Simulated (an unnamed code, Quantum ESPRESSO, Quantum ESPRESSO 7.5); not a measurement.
## Complex bands of ZrO2, fluorite type, lattice constant set to 5.12 Å

How good a tunnel barrier is ZrO2, fluorite type, lattice constant set to 5.12 Å?

Program: Quantum ESPRESSO 7.5. Level of theory: plane-wave DFT, PBE, GBRV ultrasoft pseudopotentials (cross-check by the unnamed code with PAW datasets). Results are calculated unless marked as measured.

This is a report of a sequence of runs, with most program output left out.

## 1. The structure

It takes space group Fm-3m (No. 225, cubic). Conventional cell: a = 5.120 Å, b = 5.120 Å, c = 5.120 Å, α = 90.00°, β = 90.00°, γ = 90.00°. Nearest to Zr lie 8 O at 2.22 Å. Nearest to O lie 4 Zr at 2.22 Å. Farther neighbours and most contacts between anions are not listed.

## 2. Self-consistent run

pwcond needs a cell whose third axis lies along the current and stands perpendicular to the other two.

The input, scf.in:

```
&control
  prefix = 'scf'
  outdir = './out'
  pseudo_dir = './pseudo'
  calculation = 'scf'
  tprnfor = .true.
/
&system
  ibrav = 0
  nat = 6
  ntyp = 2
  ecutwfc = 40
  ecutrho = 200
  occupations = 'fixed'
  nbnd = 28
/
&electrons
  conv_thr = 1e-09
  mixing_beta = 0.6
  electron_maxstep = 120
/
ATOMIC_SPECIES
  Zr  91.2240  zr_pbe_v1.uspp.F.UPF
  O   15.9990  o_pbe_v1.2.uspp.F.UPF
CELL_PARAMETERS angstrom
  3.62038671967512 0.00000000000000 0.00000000000000
  0.00000000000000 3.62038671967512 0.00000000000000
  0.00000000000000 0.00000000000000 5.12000000000000
ATOMIC_POSITIONS crystal
  Zr  0.000000000000 0.000000000000 0.000000000000
  O   0.500000000000 0.000000000000 0.250000000000
  O   0.000000000000 0.500000000000 0.250000000000
  Zr  0.500000000000 0.500000000000 0.500000000000
  O   0.500000000000 0.000000000000 0.750000000000
  O   0.000000000000 0.500000000000 0.750000000000
K_POINTS automatic
  6 6 6 0 0 0
```

Started as:

```
OMP_NUM_THREADS=1 mpirun -n 2 pw.x -nk 2 -in scf.in > scf.out
```

Read from the output:

- free energy: -4468.1678 eV
- valence top, on the run's zero: 11.96 eV
- conduction bottom, on the run's zero: 15.28 eV
- gap by band count: 3.317 eV

The run needed 14 iterations to bring the estimated error under 1e-09 Ry.

## 3. Complex bands with pwcond.x

ikind = 0 solves one period of the crystal for all kz, real and complex, at each energy and k across. ewind and epsproj trim the two-dimensional plane-wave basis; nz1 sets the subslabs.

The input, cbs.in:

```
&inputcond
  outdir = './out'
  prefixl = 'scf'
  band_file = 'cbs'
  ikind = 0
  ewind = 4.0
  epsproj = 1e-05
  nz1 = 7
  energy0 = 6.9
  denergy = -0.23
/
4
  0.00000000 0.00000000 1.00000000
  0.50000000 0.00000000 1.00000000
  0.50000000 0.50000000 1.00000000
  0.25000000 0.00000000 1.00000000
40
```

Started as:

```
OMP_NUM_THREADS=1 mpirun -n 2 pwcond.x -in cbs.in > cbs.out
```

Read from the output:

| Quantity | Value |
| --- | --- |
| peak of the smallest κ at the zone centre | 0.27 Å⁻¹ |
| energy of the peak at the zone centre | 1.61 eV |
| peak of the smallest κ at (1/2, 0) | 0.474 Å⁻¹ |
| peak of the smallest κ at (1/2, 1/2) | 0.538 Å⁻¹ |
| peak of the smallest κ at (1/4, 0) | 0.331 Å⁻¹ |

K across = (0, 0) in the cell's reciprocal vectors; values within 0.0025 1/Å of each other count once, columns are sorted by size at each energy, a dash where no further value was kept. Table of Im kz of the slowest decaying states by energy, zero at the highest filled level of the SCF mesh:

```csv
energy (eV),decay 1 (Å⁻¹),decay 2 (Å⁻¹),decay 3 (Å⁻¹)
-2.07,0.217,0.855,1.04
-1.61,0.127,0.775,1.02
-1.15,0.661,0.986,1.12
-0.69,0.437,0.954,1.08
-0.46,0.064,0.146,0.936
0.00,0.011,0.171,0.463
0.46,0.175,0.221,0.56
0.92,0.236,0.251,0.619
1.38,0.267,0.275,0.658
1.84,0.27,0.3,0.684
2.30,0.258,0.316,0.638
2.53,0.244,0.32,0.597
2.99,0.183,0.323,0.415
3.45,0.319,0.333,0.589
3.91,0.305,0.518,0.71
4.37,0.255,0.281,0.454
4.83,0.241,0.252,0.377
5.29,0.175,0.341,0.435
5.52,0.117,0.309,0.453
5.98,0.229,0.476,0.576
6.44,0.057,0.487,0.545
6.90,0.443,0.491,0.669
```

K across = (0, 0) in the cell's reciprocal vectors. The Re kz of states that move upwards by energy, zero at the highest filled level of the SCF mesh:

```csv
energy (eV),channel 1 (Å⁻¹),channel 2 (Å⁻¹),channel 3 (Å⁻¹),channel 4 (Å⁻¹)
-2.07,-0.470,-0.366,-,-
-1.61,-0.397,-0.293,-,-
-1.15,-0.322,-0.212,0.245,0.245
-0.69,-0.239,-0.103,0.499,0.499
-0.23,-0.132,-,-,-
0.00,-,-,-,-
0.23,-,-,-,-
0.69,-,-,-,-
1.15,-,-,-,-
1.61,-,-,-,-
2.07,-,-,-,-
2.53,-,-,-,-
2.76,-,-,-,-
3.22,-,-,-,-
3.68,0.262,0.464,-,-
4.14,-0.482,-,-,-
4.60,-0.134,-,-,-
5.06,-,-,-,-
5.52,-,-,-,-
5.98,0.164,-,-,-
6.44,0.280,-,-,-
6.90,0.236,0.379,-,-
```

K across = (1/2, 0) in the cell's reciprocal vectors; values within 0.0025 1/Å of each other count once, columns are sorted by size at each energy, a dash where no further value was kept. Im kz of the slowest decaying states against energy, zero at the highest filled level of the SCF mesh:

```csv
energy (eV),decay 1 (Å⁻¹),decay 2 (Å⁻¹),decay 3 (Å⁻¹)
-2.07,0.141,1.19,1.92
-1.61,0.059,0.331,1.15
-1.15,0.281,0.471,1.11
-0.69,0.367,0.555,1.08
-0.46,0.164,0.396,0.586
0.00,0.317,0.437,0.63
0.46,0.4,0.461,0.657
0.92,0.457,0.473,0.669
1.38,0.473,0.499,0.668
1.84,0.463,0.528,0.658
2.30,0.441,0.538,0.645
2.53,0.424,0.531,0.643
2.99,0.376,0.48,0.651
3.45,0.293,0.358,0.624
3.91,0.069,0.451,0.696
4.37,0.424,0.725,1.47
4.83,0.218,0.42,0.755
5.29,0.344,0.372,0.782
5.52,0.33,0.381,0.795
5.98,0.225,0.431,0.815
6.44,0.359,0.457,0.831
6.90,0.384,0.46,0.841
```

K across = (1/2, 1/2) in the cell's reciprocal vectors; values within 0.0025 1/Å of each other count once, columns are sorted by size at each energy, a dash where no further value was kept. The Im kz of the slowest decaying states by energy, zero at the highest filled level of the SCF mesh:

```csv
energy (eV),decay 1 (Å⁻¹),decay 2 (Å⁻¹),decay 3 (Å⁻¹)
-2.07,0.379,0.701,1.54
-1.84,0.41,0.577,1.52
-1.38,0.185,0.456,1.47
-1.15,0.321,0.352,0.475
-0.92,0.408,0.411,0.49
-0.46,0.348,0.514,0.526
-0.23,0.148,0.523,0.57
0.00,0.01,0.023,0.529
0.46,0.505,0.537,0.674
0.69,0.538,0.581,0.701
0.92,0.537,0.636,0.726
1.38,0.53,0.712,0.771
1.61,0.522,0.739,0.79
1.84,0.512,0.761,0.809
2.30,0.483,0.793,0.841
2.53,0.461,0.804,0.856
2.99,0.398,0.819,0.882
3.22,0.348,0.823,0.885
3.45,0.276,0.825,0.839
3.91,0.73,0.822,0.921
4.14,0.66,0.818,0.928
4.37,0.566,0.812,0.926
4.83,0.393,0.792,0.841
5.06,0.482,0.779,0.79
5.29,0.535,0.726,0.763
5.75,0.601,0.719,0.92
5.98,0.623,0.689,0.948
6.21,0.64,0.652,0.946
6.67,0.535,0.666,0.941
6.90,0.425,0.674,0.938
```

K across = (1/4, 0) in the cell's reciprocal vectors; values within 0.0025 1/Å of each other count once, columns are sorted by size at each energy, a dash where no further value was kept. Table of Im kz of the slowest decaying states by energy, zero at the highest filled level of the SCF mesh:

```csv
energy (eV),decay 1 (Å⁻¹),decay 2 (Å⁻¹),decay 3 (Å⁻¹)
-2.07,0.452,0.467,0.697
-1.84,0.346,0.377,0.682
-1.61,0.259,0.655,1.41
-1.38,0.044,0.528,0.676
-1.15,0.213,0.732,1.37
-0.92,0.228,0.437,0.76
-0.69,0.317,0.518,0.78
-0.46,0.027,0.373,0.568
-0.23,0.096,0.14,0.414
0.00,0.172,0.191,0.445
0.46,0.254,0.488,0.661
0.69,0.276,0.282,0.502
0.92,0.294,0.304,0.513
1.15,0.308,0.322,0.52
1.38,0.318,0.336,0.525
1.61,0.326,0.348,0.526
1.84,0.33,0.356,0.525
2.07,0.331,0.362,0.52
2.30,0.329,0.366,0.513
2.53,0.322,0.366,0.501
2.76,0.309,0.363,0.486
2.99,0.289,0.355,0.464
3.22,0.255,0.342,0.434
3.45,0.196,0.319,0.391
3.68,0.274,0.321,0.577
3.91,0.145,0.539,0.71
4.14,0.335,0.498,0.691
4.37,0.248,0.498,0.621
4.83,0.191,0.368,0.517
5.06,0.273,0.386,0.498
5.29,0.322,0.39,0.458
5.52,0.355,0.384,0.407
5.75,0.34,0.367,0.377
5.98,0.172,0.257,0.337
6.21,0.221,0.295,0.395
6.44,0.134,0.352,0.39
6.67,0.374,0.4,0.466
6.90,0.341,0.428,0.453
```

## 4. Complex bands with pwcond.x, with nz1 = 3

How much does a setting matter? One run is repeated with a change.

cbs.w.in is the input of step 3 with these lines changed:

```diff
@@ -3,3 +3,3 @@
   prefixl = 'scf'
-  band_file = 'cbs'
+  band_file = 'cbs.w'
   ikind = 0
@@ -7,3 +7,3 @@
   epsproj = 1e-05
-  nz1 = 7
+  nz1 = 3
   energy0 = 6.9
```

Started as:

```
OMP_NUM_THREADS=1 mpirun -n 2 pwcond.x -in cbs.w.in > cbs.w.out
```

The changed values were drawn from a wide range, not chosen for quality; the comparison shows what they did here together.

Beside the run it was changed from:

```csv
quantity,this run,unchanged run,difference
peak of the smallest κ at the zone centre (Å⁻¹),0.269,0.27,-0.0010
"peak of the smallest κ at (1/2, 0) (Å⁻¹)",0.474,0.474,0
"peak of the smallest κ at (1/2, 1/2) (Å⁻¹)",0.537,0.538,-0.0010
```

The physical values in this table move by up to 0.37 %.

## 5. Complex band structure, with ecut = 1

One more run, with a changed input.

cbs.bad.in is the input of step 3 with these lines changed:

```diff
@@ -3,3 +3,3 @@
   prefixl = 'scf'
-  band_file = 'cbs'
+  band_file = 'cbs.bad'
   ikind = 0
@@ -8,2 +8,3 @@
   nz1 = 7
+  ecut = 1
   energy0 = 6.9
```

Started as:

```
OMP_NUM_THREADS=1 mpirun -n 2 pwcond.x -in cbs.bad.in > cbs.bad.out
```

The program refused the input before any cycle.

A key was misspelt on purpose.

The message: “do_cond (5010): reading inputcond namelist”. The namelist reader stops at a key that the namelist doesn't hold; the line has to be put right or, where the proper key already stands in the input, deleted.

## 6. The same in the unnamed code

As a check, the same structure is run in the unnamed code.

Level of this step: plane-wave DFT, PBE, unnamed-code PAW (unnamed code).

The input, input.yaml:

```yaml
crystal:
  lattice:
    - [3.6203867197, 0.0, 0.0]
    - [0.0, 3.6203867197, 0.0]
    - [0.0, 0.0, 5.12]
  atoms:
    - { symbol: Zr, position: [0.0, 0.0, 0.0] }
    - { symbol: O, position: [0.5, 0.0, 0.25] }
    - { symbol: O, position: [0.0, 0.5, 0.25] }
    - { symbol: Zr, position: [0.5, 0.5, 0.5] }
    - { symbol: O, position: [0.5, 0.0, 0.75] }
    - { symbol: O, position: [0.0, 0.5, 0.75] }
kpoints:
  mp_grid: { grid: [6, 6, 6] }
hamiltonian:
  xc: pbe
scf:
  occupations: { method: fixed }
  convergence: { dr2_threshold: 1.0e-09 }
output:
  transmission:
    leads: [[0, 0]]
    kpoints: [[0, 0], [0.5, 0], [0.5, 0.5], [0.25, 0]]
    e_range: [-2.07, 6.9]
    de: 0.23
```

Started as:

```
dft run input.yaml --threads 2 --pin off --max-ram 4096MiB --backend cpu --events-out ev --progress --plain --runs-dir out
```

Elapsed: 21 s, on 2 threads; peak memory 0.4 GiB.

Read from the output:

| Item | Value |
| --- | --- |
| free energy | -10647.6403 eV |
| gap by band count | 3.310 eV |
| symmetry operations | 32 |
| slowest decay at the grid energy nearest mid-gap | 0.2699 Å⁻¹ |
| peak of the smallest κ at the zone centre | 0.2699 Å⁻¹ |
| peak of the smallest κ at (1/2, 0) | 0.4739 Å⁻¹ |
| peak of the smallest κ at (1/2, 1/2) | 0.5386 Å⁻¹ |
| peak of the smallest κ at (1/4, 0) | 0.3309 Å⁻¹ |
| valence top, on the run's zero | 11.87 eV |

K across = (0, 0) in the cell's reciprocal vectors; values within 0.0025 1/Å of each other count once, columns are sorted by size at each energy, a dash where no further value was kept. Im kz of the slowest decaying states against energy, zero at the highest filled level of the SCF mesh:

```csv
energy (eV),decay 1 (Å⁻¹),decay 2 (Å⁻¹),decay 3 (Å⁻¹)
-2.07,0.216,0.854,1.05
-1.84,0.188,0.816,1.03
-1.61,0.123,0.773,1.02
-1.38,0.722,1.00,1.14
-1.15,0.658,0.986,1.12
-0.92,0.572,0.970,1.10
-0.69,0.428,0.953,1.08
-0.46,0.0648,0.170,0.936
-0.23,0.132,0.380,0.918
0.00,0.0137,0.171,0.465
0.46,0.175,0.221,0.562
0.69,0.209,0.238,0.594
0.92,0.236,0.251,0.620
1.15,0.257,0.260,0.641
1.38,0.267,0.274,0.658
1.61,0.270,0.288,0.673
1.84,0.270,0.300,0.684
2.07,0.266,0.309,0.674
2.30,0.258,0.315,0.637
2.53,0.244,0.320,0.597
2.76,0.221,0.322,0.531
2.99,0.182,0.323,0.411
3.22,0.106,0.222,0.321
3.45,0.318,0.333,0.586
3.68,0.158,0.312,0.550
3.91,0.304,0.515,0.710
4.14,0.0947,0.293,0.482
4.37,0.256,0.279,0.451
4.83,0.239,0.257,0.377
5.06,0.210,0.367,0.411
5.29,0.171,0.338,0.435
5.52,0.111,0.306,0.453
5.75,0.270,0.466,0.541
5.98,0.225,0.476,0.577
6.21,0.164,0.483,0.576
6.44,0.0321,0.487,0.544
6.67,0.490,0.502,0.652
6.90,0.440,0.491,0.669
```

K across = (0, 0) in the cell's reciprocal vectors. Table of Re kz of states that move upwards by energy, zero at the highest filled level of the SCF mesh:

```csv
energy (eV),channel 1 (Å⁻¹),channel 2 (Å⁻¹),channel 3 (Å⁻¹),channel 4 (Å⁻¹)
-2.07,-0.469,-0.365,-,-
-1.61,-0.397,-0.292,-,-
-1.38,-0.360,-0.253,0.126,0.126
-0.92,-0.281,-0.164,0.364,0.364
-0.69,-0.239,-0.103,0.505,0.505
-0.23,-0.131,-,-,-
0.00,-,-,-,-
0.46,-,-,-,-
0.69,-,-,-,-
1.15,-,-,-,-
1.61,-,-,-,-
1.84,-,-,-,-
2.30,-,-,-,-
2.53,-,-,-,-
2.99,-,-,-,-
3.22,-,-,-,-
3.68,0.264,0.468,-,-
4.14,-0.478,-,-,-
4.37,-0.334,-,-,-
4.83,-,-,-,-
5.06,-,-,-,-
5.52,-,-,-,-
5.75,0.0826,-,-,-
6.21,0.229,-,-,-
6.44,0.283,-,-,-
6.90,0.242,0.381,-,-
```

K across = (1/2, 0) in the cell's reciprocal vectors; values within 0.0025 1/Å of each other count once, columns are sorted by size at each energy, a dash where no further value was kept. The Im kz of the slowest decaying states by energy, zero at the highest filled level of the SCF mesh:

```csv
energy (eV),decay 1 (Å⁻¹),decay 2 (Å⁻¹),decay 3 (Å⁻¹)
-2.07,0.141,1.19,-
-1.84,0.120,0.204,1.17
-1.38,0.210,0.412,1.13
-1.15,0.281,0.471,1.11
-0.92,0.330,0.518,1.10
-0.46,0.165,0.396,0.586
-0.23,0.256,0.418,0.611
0.00,0.317,0.436,0.630
0.46,0.400,0.461,0.657
0.69,0.431,0.468,0.664
0.92,0.458,0.472,0.668
1.38,0.473,0.499,0.668
1.61,0.469,0.516,0.663
1.84,0.463,0.528,0.657
2.30,0.440,0.538,0.645
2.53,0.424,0.530,0.643
2.99,0.375,0.479,0.652
3.22,0.339,0.431,0.661
3.45,0.291,0.356,0.622
3.91,0.0592,0.446,0.697
4.14,0.394,0.711,1.49
4.37,0.424,0.726,1.47
4.83,0.220,0.419,0.756
5.06,0.294,0.399,0.770
5.29,0.345,0.370,0.783
5.75,0.257,0.410,0.806
5.98,0.240,0.431,0.816
6.21,0.329,0.446,0.825
6.67,0.0338,0.377,0.461
6.90,0.384,0.460,0.842
```

K across = (1/2, 1/2) in the cell's reciprocal vectors; values within 0.0025 1/Å of each other count once, columns are sorted by size at each energy, a dash where no further value was kept. The Im kz of the slowest decaying states by energy, zero at the highest filled level of the SCF mesh:

```csv
energy (eV),decay 1 (Å⁻¹),decay 2 (Å⁻¹),decay 3 (Å⁻¹)
-2.07,0.380,0.700,-
-1.84,0.410,0.576,-
-1.38,0.186,0.457,1.47
-1.15,0.322,0.354,0.475
-0.92,0.408,0.412,0.491
-0.46,0.348,0.514,0.526
-0.23,0.145,0.523,0.571
0.00,0.0454,0.530,0.610
0.46,0.507,0.538,0.674
0.69,0.539,0.582,0.702
0.92,0.538,0.637,0.727
1.38,0.53,0.712,0.771
1.61,0.523,0.739,0.791
1.84,0.513,0.761,0.809
2.30,0.483,0.793,0.842
2.53,0.461,0.805,0.857
2.99,0.397,0.819,0.882
3.22,0.347,0.823,0.884
3.45,0.273,0.825,0.837
3.91,0.729,0.822,0.921
4.14,0.659,0.818,0.928
4.37,0.0211,0.564,0.812
4.83,0.396,0.792,0.839
5.06,0.484,0.779,0.786
5.29,0.537,0.722,0.763
5.75,0.602,0.718,0.926
5.98,0.624,0.688,0.947
6.21,0.641,0.651,0.946
6.67,0.533,0.666,0.941
6.90,0.420,0.675,0.937
```

K across = (1/4, 0) in the cell's reciprocal vectors; values within 0.0025 1/Å of each other count once, columns are sorted by size at each energy, a dash where no further value was kept. Table of Im kz of the slowest decaying states by energy, zero at the highest filled level of the SCF mesh:

```csv
energy (eV),decay 1 (Å⁻¹),decay 2 (Å⁻¹),decay 3 (Å⁻¹)
-2.07,0.450,0.466,0.697
-1.84,0.343,0.375,0.682
-1.38,0.0411,0.522,0.680
-1.15,0.219,0.734,1.37
-0.92,0.230,0.438,0.761
-0.46,0.0285,0.374,0.568
-0.23,0.0966,0.140,0.414
0.00,0.172,0.191,0.445
0.46,0.254,0.488,0.661
0.69,0.276,0.282,0.502
0.92,0.294,0.304,0.513
1.38,0.318,0.336,0.525
1.61,0.325,0.348,0.526
1.84,0.330,0.356,0.525
2.30,0.328,0.365,0.513
2.53,0.321,0.365,0.501
2.99,0.288,0.354,0.463
3.22,0.254,0.341,0.433
3.45,0.194,0.317,0.390
3.91,0.133,0.141,0.538
4.14,0.347,0.496,0.692
4.37,0.250,0.496,0.633
4.83,0.194,0.369,0.513
5.06,0.274,0.386,0.493
5.29,0.323,0.390,0.453
5.75,0.334,0.366,0.377
5.98,0.139,0.257,0.336
6.21,0.218,0.295,0.394
6.67,0.373,0.402,0.464
6.90,0.339,0.429,0.452
```

## 7. Worked from the printed numbers

T falls as exp(−2κd). With κ = 0.270 1/Å, 10 Å of barrier pass exp(−2 × 0.270 × 10) = 0.0045 of that channel, interfaces aside.

## 8. Results

- gap on the SCF mesh: 3.32 eV
- smallest κ at mid-gap among the four k points, at the zone centre: 0.270 Å⁻¹
- peak of the smallest κ in the stop band at the zone centre: 0.270 Å⁻¹
- peak of the smallest κ in the stop band at (1/2, 0): 0.474 Å⁻¹
- peak of the smallest κ in the stop band at (1/2, 1/2): 0.538 Å⁻¹
- peak of the smallest κ in the stop band at (1/4, 0): 0.331 Å⁻¹
- energy of the peak at the zone centre, over the highest filled level: 1.61 eV
- peak at the zone centre by the unnamed code: 0.270 Å⁻¹

With a gap of 3.32 eV on the mesh, the smallest κ at mid-gap among the four k points, at the zone centre is 0.270 Å⁻¹ (PBE, GBRV ultrasoft). For a barrier with the Fermi level at mid-gap the slowest state found, at the zone centre, loses a factor of ten in probability every 4.3 Å or so. Stop bands away from the zone centre are mostly wider than the gap, so their peaks can lie above the conduction bottom. At the zone centre pwcond's peak is 0.270 and the unnamed code's 0.270 1/Å, 0 % apart. The cell is the a/√2 one, turned by 45°, with two primitive cells, so X along [001] folds onto kz = 0. A semilocal gap is too small, often by a third to a half and by more in narrow-gap crystals, so real barriers decay faster. Spin-orbit coupling is left out; depending on the atoms that carry the levels of interest, it can split and shift them by tens to hundreds of meV.

[Logs are printed without paths, hosts, clocks, repeated set-up lines and the standing remarks that a program may print on its own settings, such as how far it seeks lower states.]

[Hosts, paths, dates, database ids (printed as entryN), source tags and the programs' standing remarks are cut or masked in the printed files.]

[Maps of the electrostatic potential energy from the unnamed code leave out the sawtooth potential of an applied field or a dipole correction, so their vacuum need not be flat; planar profiles and work functions include it.]
